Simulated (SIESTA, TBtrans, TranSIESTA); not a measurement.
**1 layer of LiF(001) between Ag(100) leads: electron transport, first of a series**

Aim: the trend of the conductance over a series that starts from 1 layer of LiF(001) between Ag(100) leads. The current runs along the third cell vector; the first and last atoms are layers of the leads.

Program: SIESTA 5.4.2, TranSIESTA 5.4.2 and TBtrans 5.4.2. Level of theory: PBE, numerical atomic orbitals (DZP), PseudoDojo norm-conserving files converted to PSML; Green functions with half-infinite leads, in the first sound run; inputs show where later runs differ. Results are calculated unless marked as measured.

### Step 1. Set-up

The cell holds 15 atoms: 13 Ag, 1 F and 1 Li. Cell: a = 2.934 Å, b = 2.934 Å, c = 30.300 Å, α = 90.0°, β = 90.0°, γ = 90.0°. Regions: left electrode layer, 4 atoms (4 Ag); scattering region, 7 atoms (5 Ag, 1 F and 1 Li); right electrode layer, 4 atoms (4 Ag). The structure's axis is c.

As a file:

```xyz
15
Lattice="2.9345 0.0000 0.0000 0.0000 2.9345 0.0000 0.0000 0.0000 30.3000" Properties=species:S:1:pos:R:3 pbc="T T T"
Ag    0.0000    0.0000    1.0375
Ag    1.4672    1.4672    3.1125
Ag    0.0000    0.0000    5.1875
Ag    1.4672    1.4672    7.2625
Ag    0.0000    0.0000    9.3375
Ag    1.4672    1.4672   11.4125
F     1.4672    1.4672   14.1125
Li    0.0000    0.0000   14.1125
Ag    1.4672    1.4672   16.8125
Ag    0.0000    0.0000   18.8875
Ag    1.4672    1.4672   20.9625
Ag    0.0000    0.0000   23.0375
Ag    1.4672    1.4672   25.1125
Ag    0.0000    0.0000   27.1875
Ag    1.4672    1.4672   29.2625
```

### Step 2. Bulk run of the lead

The half-infinite leads enter through self-energies, which come from the Hamiltonian of one bulk principal layer. This run also gives the lead's Fermi level, to which the junction is matched.

The input, ELEC.fdf:

```
SystemLabel ELEC
NumberOfAtoms 4
NumberOfSpecies 3
%block ChemicalSpeciesLabel
  1 47 Ag
  2 9 F
  3 3 Li
%endblock ChemicalSpeciesLabel
LatticeConstant 1.0 Ang
%block LatticeVectors
  2.934493 0.000000 0.000000
  0.000000 2.934493 0.000000
  0.000000 0.000000 8.300000
%endblock LatticeVectors
AtomicCoordinatesFormat Ang
%block AtomicCoordinatesAndAtomicSpecies
  0.000000 0.000000 1.037500 1
  1.467247 1.467247 3.112500 1
  0.000000 0.000000 5.187500 1
  1.467247 1.467247 7.262500 1
%endblock AtomicCoordinatesAndAtomicSpecies
XC.Functional GGA
XC.Authors PBE
PAO.BasisSize DZP
PAO.EnergyShift 0.01 Ry
PAO.SplitNorm 0.15
Mesh.Cutoff 300 Ry
ElectronicTemperature 300 K
Spin non-polarized
MaxSCFIterations 200
SCF.MustConverge true
SCF.DM.Tolerance 0.0001
SCF.H.Tolerance 0.001 eV
SCF.Mixer.Method Pulay
SCF.Mixer.Weight 0.05
SCF.Mixer.History 10
WriteMullikenPop 1
PAO.Polarization.NonPerturbative true
%block kgrid.MonkhorstPack
  10 0 0 0.0
  0 10 0 0.0
  0 0 12 0.0
%endblock kgrid.MonkhorstPack
Diag.ParallelOverK true
TS.HS.Save true
TS.DE.Save true
```

Launch:

```
OMP_NUM_THREADS=1 mpirun -n 8 siesta ELEC.fdf > s0.lead.out
```

The program printed:

```text
[set-up: chosen lines alone; mixer, timer, moment and ruler lines and repeats of a warning are left out throughout]
                           *  WELCOME TO SIESTA  *
reinit: Reading from file ELEC.fdf
reinit: System Label: ELEC
Semicore shell(s) with  8 electrons included in the valence for Ag
Semicore shell(s) with  2 electrons included in the valence for Li
%block PAO.Basis                 # Define Basis set
# WARNING: This information might be incomplete!
Ag                    5                    # Species label, number of l-shells
 n=4   0   1                         # n, l, Nzeta
   2.481
   1.000
 n=5   0   2                         # n, l, Nzeta
   6.899      5.057
   1.000      1.000
 n=4   1   1                         # n, l, Nzeta
   2.799
   1.000
 n=5   1   1                         # n, l, Nzeta
   6.899
   1.000
 n=4   2   2                         # n, l, Nzeta
   4.369      2.859
   1.000      1.000
F                     3                    # Species label, number of l-shells
 n=2   0   2                         # n, l, Nzeta
   3.215      2.050
   1.000      1.000
 n=2   1   2                         # n, l, Nzeta
   3.929      2.489
   1.000      1.000
 n=3   2   1                         # n, l, Nzeta
   3.929
   1.000
Li                    3                    # Species label, number of l-shells
 n=1   0   1                         # n, l, Nzeta
   2.447
   1.000
 n=2   0   2                         # n, l, Nzeta
   8.986      6.783
   1.000      1.000
 n=2   1   1                         # n, l, Nzeta
   8.986
   1.000
%endblock PAO.Basis
siesta: System type = bulk
initatomlists: Number of atoms, orbitals, and projectors:      4    76    72
redata: Spin configuration                          = none
redata: Mesh Cutoff                                 =   300.0000 Ry
redata: Max. number of SCF Iter                     =      200
Total number of electrons:    76.000000
siesta: k-grid: Number of k-points = 660
Attempting to read DM from file... Failed...
InitMesh: MESH = 32 x 32 x 90 = 92160
InitMesh: Mesh cutoff (required, used) =   300.000   324.961 Ry
[...]
iscf     Eharris(eV)        E_KS(eV)     FreeEng(eV)     dDmax    Ef(eV) dHmax(eV)
   scf:    1   -16813.320232   -16851.165799   -16851.169109  1.344893 -0.320933 13.184916
   scf:    2   -16860.070717   -16855.728457   -16855.730987  0.179246 -0.621966 11.371244
   scf:    3   -16873.970710   -16868.509598   -16868.513023  0.853239 -1.947045  0.536641
   scf:    4   -16868.221364   -16868.425286   -16868.428471  0.082885 -2.102119  0.939258
   scf:    5   -16868.576825   -16868.511838   -16868.515224  0.074983 -2.140348  0.404751
   scf:    6   -16868.531860   -16868.528106   -16868.531487  0.037732 -2.114794  0.048035
   scf:    7   -16868.525503   -16868.527459   -16868.530846  0.013138 -2.123498  0.095260
mix: Pulay -- inversion failed, > SVD [rank/size] 4 / 6
   scf:    8   -16868.528881   -16868.528330   -16868.531717  0.004718 -2.115135  0.020217
   scf:    9   -16868.528412   -16868.528379   -16868.531765  0.001922 -2.115201  0.005192
   scf:   10   -16868.528385   -16868.528383   -16868.531769  0.000609 -2.115231  0.000481
   scf:   11   -16868.528383   -16868.528383   -16868.531768  0.000185 -2.115243  0.000938
   scf:   12   -16868.528383   -16868.528383   -16868.531768  0.000060 -2.115252  0.001376
   scf:   13   -16868.528383   -16868.528383   -16868.531769  0.000138 -2.115308  0.000025
   scf:   14   -16868.528383   -16868.528383   -16868.531769  0.000000 -2.115308  0.000022
SCF Convergence by DM+H criterion
max |DM_out - DM_in|         :     0.0000004490
max |H_out - H_in|      (eV) :     0.0000222612
SCF cycle converged after 14 iterations
[...]
siesta: E_KS(eV) =           -16868.5284
[...]
Max    0.003263    constrained
[...]
siesta: Final energy (eV):
siesta:  Band Struct. =   -2409.512010
siesta:       Kinetic =    5764.240792
siesta:       Hartree =    3974.361369
siesta:         Edftu =       0.000000
siesta:       Eso     =       0.000000
siesta:    Ext. field =       0.000000
siesta:         Exch. =   -2381.760630
siesta:         Corr. =    -137.866713
siesta:     Bulk bias =       0.000000
siesta:   Exch.-corr. =   -2519.627343
siesta:  Ion-electron =  -14013.649716
siesta:       Ion-ion =  -10073.853485
siesta:       Ekinion =       0.000000
siesta: D3 dispersion =       0.000000
siesta:         Total =  -16868.528383
siesta:         Fermi =      -2.115308
[...]
WARNING: BASIS_ENTHALPY and BASIS_HARRIS_ENTHALPY files are deprecated. They will be removed in future releases.
[...]
Mulliken Atomic Populations:
Atom #   charge [q] valence [e]  Species
     1    -0.000000   19.000000  Ag
     2     0.000000   19.000000  Ag
     3    -0.000000   19.000000  Ag
     4     0.000000   19.000000  Ag
--------------------
 Total    -0.000000
[...]
Job completed
Job completed
```

It took 9.9 s on 8 MPI ranks of Arm Neoverse V1, shared host; peak memory 1.4 GiB.

This step gave:

| Property | Result |
| --- | --- |
| free energy | -16868.5318 eV |
| Fermi energy | -2.115 eV |
| orbitals | 76 |
| largest coupling past the next principal layer | 0 eV |

SIESTA lists orbital radii in bohr. The longest on the lead's atoms, 6.90 bohr, is 3.65 Å, so two such orbitals overlap up to 7.30 Å; the nearest atoms of layers two apart are 10.58 Å apart. The projectors of the pseudopotentials let the Hamiltonian reach a little farther than the overlap.

A principal layer may touch only the next one. The stored Hamiltonian has no element past the next layer.

(Continued in part 2 of 4.)

[Logs are printed without paths, hosts, clocks, repeated set-up lines and the standing remarks that a program may print on its own settings, such as how far it seeks lower states.]

[Hosts, paths, dates, database ids (printed as entryN), source tags and the programs' standing remarks are cut or masked in the printed files.]

[The hand estimate by Mott's formula is printed only where it lies within 25 % of the full integral.]
